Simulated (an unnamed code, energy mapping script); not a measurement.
# CrI2 in a distorted CdI2 structure: energy mapping under PBE0

Aim: the exchange couplings of CrI2 in a distorted CdI2 structure from the energies of a few collinear orders, and the ordering temperature that they give.

Method: PBE0; plane waves, collinear spin, no spin–orbit coupling, in the unnamed code.

### 1. Set-up

The structure is monoclinic, space group C2/m (No. 12). Conventional cell: a = 6.920 Å, b = 4.218 Å, c = 6.633 Å, α = 90.00°, β = 91.68°, γ = 90.00°. Nearest to Cr lie 6 I at 2.75 to 2.95 Å. Nearest to I lie 3 Cr at 2.75 to 2.95 Å. CdI2 prototype, lattice guessed from radii. Farther neighbours and most contacts between anions are not listed.

Coordinates:

```cif
data_structure
_symmetry_space_group_name_H-M 'P 1'
_symmetry_Int_Tables_number 1
_cell_length_a 4.0524
_cell_length_b 4.2185
_cell_length_c 6.6330
_cell_angle_alpha 90.000
_cell_angle_beta 88.564
_cell_angle_gamma 121.365
_cell_volume 96.78
loop_
_atom_site_label
_atom_site_type_symbol
_atom_site_fract_x
_atom_site_fract_y
_atom_site_fract_z
_atom_site_occupancy
Cr1 Cr 0.00000 0.00000 0.00000 1
I2 I 0.34963 0.67481 0.24730 1
I3 I 0.65037 0.32519 0.75270 1
```

This cell was built for the study (CdI2 prototype, lattice guessed from radii), not taken from an experiment; the compound need not form in this structure.

The cell was relaxed beforehand in the unnamed code under PBE with U = 2.8 eV on Cr d, ortho-atomic projectors, D3(BJ) dispersion, from parallel moments.

A hybrid functional removes part of the self-interaction of all shells with no element-specific parameter, at many times the cost.

### 2. Run 1 (parallel; cell A, 6 atoms)

Each cell gets its own parallel run on the same mesh, so that most of the mesh error cancels in the differences.

Contents of input.yaml:

```yaml
crystal:
  lattice:
    - [4.050920958, -0.096700841, 0.050933383]
    - [-0.167589208, 7.209856341, 0.050933383]
    - [-1.857625668, -3.508056338, 6.58134481]
  atoms:
    - { symbol: Cr, position: [0.0, 0.0, 0.0], spin: 3.0 }
    - { symbol: Cr, position: [0.5, 0.5, 0.0], spin: 3.0 }
    - { symbol: I, position: [0.135866631, 0.461054022, 0.247295435] }
    - { symbol: I, position: [0.635866631, 0.961054022, 0.247295435] }
    - { symbol: I, position: [0.864133369, 0.538945978, 0.752704565] }
    - { symbol: I, position: [0.364133369, 0.038945978, 0.752704565] }
magnetization:
  spin_polarized: true
kpoints:
  mp_grid: { grid: [5, 3, 3] }
hamiltonian:
  xc: pbe0
scf:
  occupations: { method: fermi_dirac, width: 0.05 }
output:
  eigenvalues: true
```

On the command line:

```
dft run input.yaml --threads 4 --pin off --max-ram 8192MiB --backend cpu --events-out ev --progress --plain --runs-dir out
```

Numbers of over 12 decimals in the logs are rounded to 6 here.

Log:

```text
Engine: dft, aarch64-unknown-linux-gnu
Pseudopotentials: kind: paw
Pseudopotential: Cr, paw, valence charge 14, recommended cutoff 420 eV (normal), Cr.paw
Pseudopotential: I, paw, valence charge 17, recommended cutoff 420 eV (normal), I.paw
Functional definition: PBE0
  parameter a = 0.25
  parameter kappa = 0.804
  parameter beta = 0.066725
  exchange = (1 - a)*pbe_x(kappa = kappa, mu = beta*pi^2/3) + a*exact_x
  correlation = pbe_c(beta = beta)
Crystal: 6 atoms, lattice volume = 193.557 Å³
Basis set: ecut = 420 eV, 3779 PW (Γ)
Bands: 62, of which v1, the nominal top of the filled ones, is band 48 counted from 1 (47 counted from 0)
Symmetry: 4 space group operations
Space group: C2/m (ITA 12), of the structure as read, at distance tolerance 5.8e-5 Å
Magnetic group: BNS 12.58 (UNI 65), of the structure as read, at distance tolerance 5.8e-5 Å
k-points: 23 of 45
Non-local potential: Cr, projectors of the file, l = 0: 3, l = 1: 2, l = 2: 3, l = 3: 1
Non-local potential: I, projectors of the file, l = 0: 2, l = 1: 2, l = 2: 2, l = 3: 2
PAW form: soft (Blöchl's): semilocal exchange-correlation on the pseudo side does not see the compensation charge
PAW frozen core: Cr, regenerated for the run's functional, and the local potential with it (the file was generated under x = pbe(κ = 0.804, μ = 0.219515), c = pbe(β = 0.066725))
PAW frozen core: I, regenerated for the run's functional, and the local potential with it (the file was generated under x = pbe(κ = 0.804, μ = 0.219515), c = pbe(β = 0.066725))
PAW one-centre angular grid: Cr, 590 points (default); XC on 64 Gauss nodes
PAW one-centre angular grid: I, 590 points (default); XC on 64 Gauss nodes
Initial density: superposition of atomic densities (chi_scale 0.1, normalization cell, long waves kept (reshape's long-wave potential 0.09 eV rms))
Starting moments: Σ|m| = 6 μB on 2 of 6 sites
Initial wavefunctions: pseudopotential atomic-orbital guess
Functional: x = pbe(κ = 0.804, μ = 0.219515), c = pbe(β = 0.066725), warm-up for x = 0.75 pbe(κ = 0.804, μ = 0.219515) + 0.25 exact, c = pbe(β = 0.066725)
iter 1 solved again at ethr=1.15e-2 eV; its pass at ethr=1.00e-1 eV (dr2=1.10e1 eV) is discarded
SCF iter   1: F=—  HF=-36809.315285 eV  |F-HF|=—  |Δ(HF+E_count)|=         —  Δρ=4.21e-2 (↑4.21e-2 ↓1.92e-2)  dr2=1.10e1  dr2_m=9.49e-1  M=7.946 μB ∫|m|=8.090 μB  β_m=1.00  ethr=1.15e-2  ⟨swp⟩=5.0  Hψ=14035  notcnv=0
preconditioner: auto → Kerker (q_TF=auto, 2.427 Å⁻¹)  [metal: Δε(μ)=0.013 eV  Ē_g=8.143 eV  σ=0.050 eV  W_gap=0.06  n_scr=44 (ndim 8)  ℏωp=16.9 eV  f_vac=0.059  D(μ)=4.54/eV (n_scr^D=32)]
spin=Collinear: Kerker preconditioning applied to the charge; magnetization (m = ρ↑ − ρ↓) channel mixes plain (no charge-response kernel on spin).
SCF iter   2: F=—  HF=-36808.760765 eV  |F-HF|=—  |Δ(HF+E_count)|=   5.55e-1  Δρ=1.38e-2 (↑1.38e-2 ↓1.01e-2)  dr2=3.08e0  dr2_m=3.18e-2  M=8.000 μB ∫|m|=8.282 μB  β_m=1.00  ethr=1.14e-2  ⟨swp⟩=2.9  Hψ=6043  notcnv=0  defer=3
SCF iter   3: F=—  HF=-36808.668563 eV  |F-HF|=—  |Δ(HF+E_count)|=   9.22e-2  Δρ=8.43e-3 (↑8.43e-3 ↓6.31e-3)  dr2=1.21e0  dr2_m=5.74e-3  M=8.000 μB ∫|m|=8.336 μB  β_m=1.00  ethr=3.21e-3  ⟨swp⟩=4.1  Hψ=6249  notcnv=0  defer=13
SCF iter   4: F=—  HF=-36808.600596 eV  |F-HF|=—  |Δ(HF+E_count)|=   6.80e-2  Δρ=3.48e-3 (↑3.48e-3 ↓2.92e-3)  dr2=1.43e-1  dr2_m=3.24e-3  M=8.000 μB ∫|m|=8.372 μB  β_m=1.00  ethr=1.26e-3  ⟨swp⟩=5.0  Hψ=7218  notcnv=0  defer=14
SCF iter   5: F=—  HF=-36808.626444 eV  |F-HF|=—  |Δ(HF+E_count)|=   2.58e-2  Δρ=1.65e-3 (↑1.61e-3 ↓1.65e-3)  dr2=6.43e-2  dr2_m=3.65e-4  M=8.000 μB ∫|m|=8.396 μB  β_m=1.00  ethr=1.49e-4  ⟨swp⟩=4.0  Hψ=6158  notcnv=0  defer=10
SCF iter   6: F=—  HF=-36808.650870 eV  |F-HF|=—  |Δ(HF+E_count)|=   2.44e-2  Δρ=1.94e-3 (↑1.94e-3 ↓1.03e-3)  dr2=1.33e-2  dr2_m=8.84e-4  M=8.000 μB ∫|m|=8.414 μB  β_m=1.00  ethr=6.70e-5  ⟨swp⟩=5.1  Hψ=7279  notcnv=0  defer=26
SCF iter   7: F=—  HF=-36808.667302 eV  |F-HF|=—  |Δ(HF+E_count)|=   1.64e-2  Δρ=7.56e-4 (↑7.56e-4 ↓4.98e-4)  dr2=5.14e-3  dr2_m=7.99e-5  M=8.000 μB ∫|m|=8.418 μB  β_m=1.00  ethr=1.39e-5  ⟨swp⟩=3.2  Hψ=7261  notcnv=0  defer=6
SCF iter   8: F=—  HF=-36808.677303 eV  |F-HF|=—  |Δ(HF+E_count)|=   1.00e-2  Δρ=4.98e-4 (↑4.98e-4 ↓3.19e-4)  dr2=1.24e-3  dr2_m=2.63e-5  M=8.000 μB ∫|m|=8.415 μB  β_m=0.30  ethr=5.36e-6  ⟨swp⟩=3.0  Hψ=5253  notcnv=0  defer=4
Mixer restart at iter 8: flushing history
spin-set hold released at iteration 8 (site moments contracting): the magnetisation degrees of freedom join the quasi-Newton model from the next iteration; the mixer history was flushed
[...]
eigensolver tolerance schedule: the retry pair's looser diagonalisation over-reported the residual by 0.18 of it (diagonalisation noise at 0.19 of the residual, at the tolerance the schedule requests for it); recorded, not acted on — ethr = c·dr2/N_el stays at c = 1.0e-1
[...]
SCF 1 converged in 18 iterations: F = -36808.687918 eV  dr2 = 6.22e-10
  greatest PAW one-centre occupation: 1.000 electrons in one spin orbital (limit 2), on the Cr atom at site 1 (counted from 0), in its partial waves of l = 0
Initial density: handed on by an earlier stage of this run
Starting moments: Σ|m| = 6 μB on 2 of 6 sites; this step starts from the density that it was given
Initial wavefunctions: those handed on with the density
Functional: x = 0.75 pbe(κ = 0.804, μ = 0.219515) + 0.25 exact, c = pbe(β = 0.066725)
Frozen-core exchange: fock
[...]
preconditioner: auto → none  [insulator: Δε(μ)=0.265 eV  Ē_g=11.318 eV  σ=0.050 eV  W_gap=0.87  n_scr=44 (ndim 8)  ℏωp=16.9 eV  f_vac=0.078  D(μ)=0.14/eV (n_scr^D=0)]
[...]
SCF 2 converged in 7 iterations: F = -36824.218953 eV  dr2 = 8.34e-8
  greatest PAW one-centre occupation: 1.001 electrons in one spin orbital (limit 2), on the Cr atom at site 1 (counted from 0), in its partial waves of l = 1
hybrid outer 1: dexx = +3.704e-1 eV, tail = 5.71e-1 eV
Frozen-core exchange: fock
[...]
preconditioner: auto → none  [insulator: Δε(μ)=1.658 eV  Ē_g=11.398 eV  σ=0.050 eV  W_gap=1.00  n_scr=44 (ndim 8)  ℏωp=16.9 eV  f_vac=0.082  D(μ)=0.00/eV (n_scr^D=0)]
[...]
SCF 3 stopped early in 3 iterations: F = -36824.730183 eV  dr2 = 7.14e-3
hybrid outer 2: dexx = +6.224e-2 eV, tail = 4.01e-2 eV, Δε = 1.12e0 eV (about 2.54e-1 eV left of the loop's levels)
Frozen-core exchange: fock
[...]
preconditioner: auto → none  [insulator: Δε(μ)=2.151 eV  Ē_g=11.384 eV  σ=0.050 eV  W_gap=1.00  n_scr=44 (ndim 8)  ℏωp=16.9 eV  f_vac=0.083  D(μ)=0.00/eV (n_scr^D=0)]
[...]
SCF iter  13: F=-36824.740742 eV  HF=-36824.740742 eV  |F-HF|=1.16e-9  |Δ(HF+E_count)|=   1.82e-5  Δρ=1.40e-5 (↑1.40e-5 ↓8.84e-6)  dr2=7.69e-7  dr2_m=1.65e-7  M=8.000 μB ∫|m|=8.393 μB  ethr=5.01e-10  ⟨swp⟩=5.4  Hψ=8857  notcnv=0  defer=11
SCF 4 stopped early in 13 iterations: F = -36824.740742 eV  dr2 = 7.69e-7
hybrid outer 3: dexx = +3.859e-3 eV, tail = 4.70e-5 eV, Δε = 1.52e-1 eV (about 2.34e-2 eV left of the loop's levels)
Frozen-core exchange: fock
SCF iter   1: F=—  HF=-36824.740734 eV  |F-HF|=—  |Δ(HF+E_count)|=         —  Δρ=1.50e-4 (↑1.50e-4 ↓6.33e-6)  dr2=1.44e-5  dr2_m=1.04e-5  M=8.000 μB ∫|m|=8.393 μB  β_m=0.30  ethr=1.03e-7  ⟨swp⟩=6.6  Hψ=6804  notcnv=0
preconditioner: auto → none  [insulator: Δε(μ)=2.203 eV  Ē_g=11.375 eV  σ=0.050 eV  W_gap=1.00  n_scr=44 (ndim 8)  ℏωp=16.9 eV  f_vac=0.083  D(μ)=0.00/eV (n_scr^D=0)]
SCF iter   2: F=—  HF=-36824.740730 eV  |F-HF|=—  |Δ(HF+E_count)|=   3.97e-6  Δρ=1.01e-4 (↑1.01e-4 ↓6.82e-6)  dr2=6.21e-6  dr2_m=5.03e-6  M=8.000 μB ∫|m|=8.394 μB  β_m=0.60  ethr=1.49e-8  ⟨swp⟩=2.4  Hψ=5090  notcnv=0  defer=11
iter 3 solved again at ethr=5.20e-10 eV; its pass at ethr=6.42e-9 eV (dr2=4.99e-7 eV) is discarded
SCF iter   3: F=—  HF=-36824.740729 eV  |F-HF|=—  |Δ(HF+E_count)|=   9.47e-7  Δρ=1.40e-5 (↑1.40e-5 ↓9.23e-6)  dr2=1.16e-6  dr2_m=2.10e-8  M=8.000 μB ∫|m|=8.394 μB  β_m=0.80  ethr=5.20e-10  ⟨swp⟩=2.8  Hψ=11358  notcnv=0  defer=21
SCF iter   4: F=—  HF=-36824.740730 eV  |F-HF|=—  |Δ(HF+E_count)|=   9.42e-7  Δρ=1.44e-5 (↑1.44e-5 ↓4.23e-6)  dr2=1.16e-6  dr2_m=6.02e-8  M=8.000 μB ∫|m|=8.394 μB  β_m=0.74  ethr=5.20e-10  ⟨swp⟩=4.3  Hψ=6533  notcnv=0  defer=14
SCF iter   5: F=—  HF=-36824.740731 eV  |F-HF|=—  |Δ(HF+E_count)|=   4.04e-7  Δρ=7.46e-6 (↑7.46e-6 ↓4.00e-6)  dr2=3.80e-7  dr2_m=3.48e-8  M=8.000 μB ∫|m|=8.394 μB  β_m=0.76  ethr=5.20e-10  ⟨swp⟩=4.2  Hψ=6583  notcnv=0  defer=15
SCF iter   6: F=—  HF=-36824.740731 eV  |F-HF|=—  |Δ(HF+E_count)|=   3.91e-7  Δρ=6.68e-6 (↑6.68e-6 ↓2.04e-6)  dr2=1.48e-7  dr2_m=3.16e-8  M=8.000 μB ∫|m|=8.394 μB  β_m=0.86  ethr=2.36e-10  ⟨swp⟩=4.2  Hψ=6294  notcnv=0  defer=18
SCF iter   7: F=—  HF=-36824.740732 eV  |F-HF|=—  |Δ(HF+E_count)|=   1.19e-6  Δρ=4.70e-6 (↑4.70e-6 ↓1.96e-6)  dr2=1.04e-7  dr2_m=7.29e-9  M=8.000 μB ∫|m|=8.394 μB  β_m=0.74  ethr=1.98e-11  ⟨swp⟩=5.4  Hψ=10156  notcnv=0  defer=11
SCF iter   8: F=-36824.740732 eV  HF=-36824.740732 eV  |F-HF|=4.45e-9  |Δ(HF+E_count)|=   1.87e-7  Δρ=1.17e-6 (↑1.17e-6 ↓8.20e-7)  dr2=7.55e-9  dr2_m=9.77e-10  M=8.000 μB ∫|m|=8.394 μB  ethr=1.98e-11  ⟨swp⟩=5.4  Hψ=9200  notcnv=0  defer=10
SCF 5 converged in 8 iterations: F = -36824.740732 eV  dr2 = 7.55e-9
hybrid outer 4: dexx = +3.792e-5 eV, tail = 5.33e-7 eV, Δε = 2.93e-3 eV (about 8.49e-4 eV left of the loop's levels)
this state was not tested for a lower state beside it, because the functional holds exact exchange (a hybrid, or Hartree-Fock), whose exchange loop this test does not read (fock_operator); the stability check (scf.self_checks: high) cannot read this state: a pseudopotential is PAW: the check reads norm-conserving sets alone
hybrid SCF converged: 4 outer / 31 inner (+18 warm-up), last move |dexx| = 3.79e-5 eV, tail = 5.33e-7 eV
Magnetization: 8.0000 μB (52.0000 up, 44.0000 down)
Absolute magnetization: 8.3964 μB (∫|ρ↑−ρ↓|, with the PAW one-centre terms)
Spin contamination: 0.0923 ħ² per cell (⟨S²⟩ above its minimum at these occupations)
Per-site moments (μB) at R_I (Å): [(3.705450, 1.132566), (3.705450, 1.132566), (-0.025265, 1.132566), (-0.025265, 1.132566), (-0.025265, 1.132566), (-0.025265, 1.132566)]
Free energy (F): -36824.740733 eV
Frozen-core exchange: fock
Harris-Foulkes:  -36824.740733 eV  (|F-HF|=4.45e-9)
Internal energy: -36824.740733 eV  (E = F + TS)
E sigma→0 (E₀):  -36824.740733 eV
Fermi energy:    7.790630 eV
--- Per-component energies (eV) ---
  E_band       = -2311.067465
  E_kinetic    = 1437.052797
  E_local      = -12146.510732  (includes V_loc(G=0)·N_el)
  E_nonlocal   = -189.669415
  E_hartree    = 5940.361484
  E_xc         = -605.668080
  E_vxc        = -665.304701  (∫ρ·V_xc dr)
  E_exx        = -355.594669  (= α·E_x^exact, valence–valence)
  E_paw        = -21509.247742  (= ΣΔE_a)
  E_vpaw       = -1916.168503  (= ΣTr[D̂ρ^β])
  E_aug_tail   = 0.000672  (compensation charges beyond the density's cutoff)
  E_ewald      = -9393.687084
  E_core_change = -1.777964  (= ΣΔE_core)
  E_smearing   = -0.000000  (= −TS)
  E_closure    = 0.000000  (closes the sum)
  Σ components = -36824.740733   (vs F -36824.740733, Δ=0.00e0)
--- Band table (eV; the first three rows and the last of 46) ---
  k-point 0 ↑: bands = [... 44 lower, 4.5080, 4.6182, 4.7012, 5.3770, 5.4252, 5.5893, 6.3416, 6.5561, ... 10 higher]
  k-point 1 ↑: bands = [... 44 lower, 4.1477, 4.3429, 4.6868, 4.7792, 5.2843, 5.2869, 6.2991, 6.7020, ... 10 higher]
  k-point 2 ↑: bands = [... 44 lower, 4.4905, 4.7135, 4.7929, 5.1334, 5.2144, 5.4656, 5.8977, 6.1569, ... 10 higher]
  k-point 22 ↓: bands = [... 44 lower, 10.4601, 10.8658, 11.6496, 11.6594, 11.9657, 12.0972, 12.1032, 12.2419, ... 10 higher]
```

It took 6.3 min on 4 threads of Arm Neoverse V1, shared host; peak memory 5 GiB.

Spin moment in the sphere by atom:

```
atom  spin moment in the sphere (μB)
 Cr1                            3.71
 Cr2                            3.71
  I3                           -0.03
  I4                           -0.03
  I5                           -0.03
  I6                           -0.03
```

The run ends ferromagnetic.

### 3. Order 2: compensated +−, cell A of 6 atoms

This order reverses 2 of the 4 neighbours at 4.05 Å and 2 of the 2 neighbours at 4.22 Å, counted for an average magnetic atom.

input.yaml: that of step 2 with these lines changed.

```diff
@@ -7,3 +7,3 @@
     - { symbol: Cr, position: [0.0, 0.0, 0.0], spin: 3.0 }
-    - { symbol: Cr, position: [0.5, 0.5, 0.0], spin: 3.0 }
+    - { symbol: Cr, position: [0.5, 0.5, 0.0], spin: -3.0 }
     - { symbol: I, position: [0.135866631, 0.461054022, 0.247295435] }
```

Log:

```text
[...]
Crystal: 6 atoms, lattice volume = 193.557 Å³
Basis set: ecut = 420 eV, 3779 PW (Γ)
Bands: 62, of which v1, the nominal top of the filled ones, is band 48 counted from 1 (47 counted from 0)
Symmetry: 2 space group operations
[...]
k-points: 23 of 45
[...]
Starting moments: Σ|m| = 6 μB on 2 of 6 sites
Starting magnetic order: antiferromagnet; a translation exchanges its spin sublattices: spin-degenerate at every k-point
[...]
the translation (0.5, 0.5, 0) carries every atom to within crystal.symmetry.tolerance of an atom of its element with the starting moment reversed, but both spin channels are solved: under a hybrid functional one channel is solved only on norm-conserving pseudopotentials (hamiltonian.pseudopotentials.kind)
[...]
SCF iter  15: F=—  HF=-36808.658844 eV  |F-HF|=—  |Δ(HF+E_count)|=   1.04e-4  Δρ=1.08e-4 (↑1.08e-4 ↓8.88e-5)  dr2=8.60e-6  dr2_m=1.33e-5  M=-0.001 μB ∫|m|=8.303 μB  β_m=0.30  ethr=8.98e-9  ⟨swp⟩=3.2  Hψ=10400  notcnv=0
[...]
spin-set hold released at iteration 15 (site moments' squared step at or under half its running peak, from the soft ceiling on): the magnetisation degrees of freedom join the quasi-Newton model from the next iteration; the mixer history was flushed
SCF iter  16: F=—  HF=-36808.658911 eV  |F-HF|=—  |Δ(HF+E_count)|=   6.72e-5  Δρ=1.27e-4 (↑1.27e-4 ↓8.96e-5)  dr2=1.55e-5  dr2_m=1.60e-5  M=0.001 μB ∫|m|=8.303 μB  β_m=0.65  ethr=8.96e-9  ⟨swp⟩=3.0  Hψ=5379  notcnv=0
[...]
SCF iter  24: F=-36808.658995 eV  HF=-36808.658995 eV  |F-HF|=2.91e-11  |Δ(HF+E_count)|=  1.60e-10  Δρ=2.64e-7 (↑1.65e-7 ↓2.64e-7)  dr2=5.29e-10  dr2_m=2.40e-11  M=0.000 μB ∫|m|=8.302 μB  ethr=7.89e-12  ⟨swp⟩=3.4  Hψ=5441  notcnv=0
SCF 1 converged in 24 iterations: F = -36808.658995 eV  dr2 = 5.29e-10
[...]
Frozen-core exchange: fock
[...]
SCF 2 converged in 7 iterations: F = -36824.251039 eV  dr2 = 5.64e-8
[...]
hybrid outer 1: dexx = +3.719e-1 eV, tail = 3.10e-1 eV
Frozen-core exchange: fock
[...]
SCF 3 stopped early in 4 iterations: F = -36824.728583 eV  dr2 = 1.25e-3
[...]
Frozen-core exchange: fock
[...]
SCF 4 stopped early in 13 iterations: F = -36824.733925 eV  dr2 = 3.05e-7
[...]
Frozen-core exchange: fock
[...]
SCF 5 converged in 5 iterations: F = -36824.733922 eV  dr2 = 2.32e-8
[...]
Magnetization: 0.0000 μB (48.0000 up, 48.0000 down)
Absolute magnetization: 8.3687 μB (∫|ρ↑−ρ↓|, with the PAW one-centre terms)
[...]
Per-site moments (μB) at R_I (Å): [(3.686754, 1.132566), (-3.686755, 1.132566), (0.026966, 1.132566), (-0.026966, 1.132566), (0.026966, 1.132566), (-0.026966, 1.132566)]
Free energy (F): -36824.733922 eV
Frozen-core exchange: fock
[...]
Internal energy: -36824.733922 eV  (E = F + TS)
E sigma→0 (E₀):  -36824.733922 eV
Fermi energy:    7.688698 eV
[...]
--- Band table (eV; the first three rows and the last of 46) ---
  k-point 0 ↑: bands = [... 44 lower, 5.3543, 5.4376, 5.5947, 6.3433, 9.3376, 10.7469, 11.1659, 11.4390, ... 10 higher]
  k-point 1 ↑: bands = [... 44 lower, 4.8728, 5.2815, 5.3009, 6.4243, 9.4386, 10.6562, 11.4187, 11.5505, ... 10 higher]
  k-point 2 ↑: bands = [... 44 lower, 5.0074, 5.1374, 5.4227, 6.0085, 9.2565, 10.7302, 11.3807, 11.6419, ... 10 higher]
  k-point 22 ↓: bands = [... 44 lower, 4.3067, 4.6355, 4.8778, 6.2342, 9.5266, 10.9460, 11.4717, 11.6384, ... 10 higher]
```

Run time: 6.1 min. Hardware: 4 threads; peak memory 5 GiB; 23 min of CPU time.

Spin moment in the sphere by atom:

```
atom  spin moment in the sphere (μB)
 Cr1                            3.69
 Cr2                           -3.69
  I3                            0.03
  I4                           -0.03
  I5                            0.03
  I6                           -0.03
```

The run ends antiferromagnetic, 3.41 meV a magnetic atom above the parallel order of its cell.

(Part 1 of 2 ends here.)

[Logs and program files are shortened in this print: banners, set-up blocks, solver, clock and traceback lines can be left out without a mark of their own.]

[Logs are printed without paths, hosts, clocks, repeated set-up lines and the standing remarks that a program may print on its own settings, such as how far it seeks lower states.]

[Hosts, paths, dates, database ids (printed as entryN), source tags and the programs' standing remarks are cut or masked in the printed files.]

[Where a cell is said to come from a database of computed structures, the database is the Materials Project.]
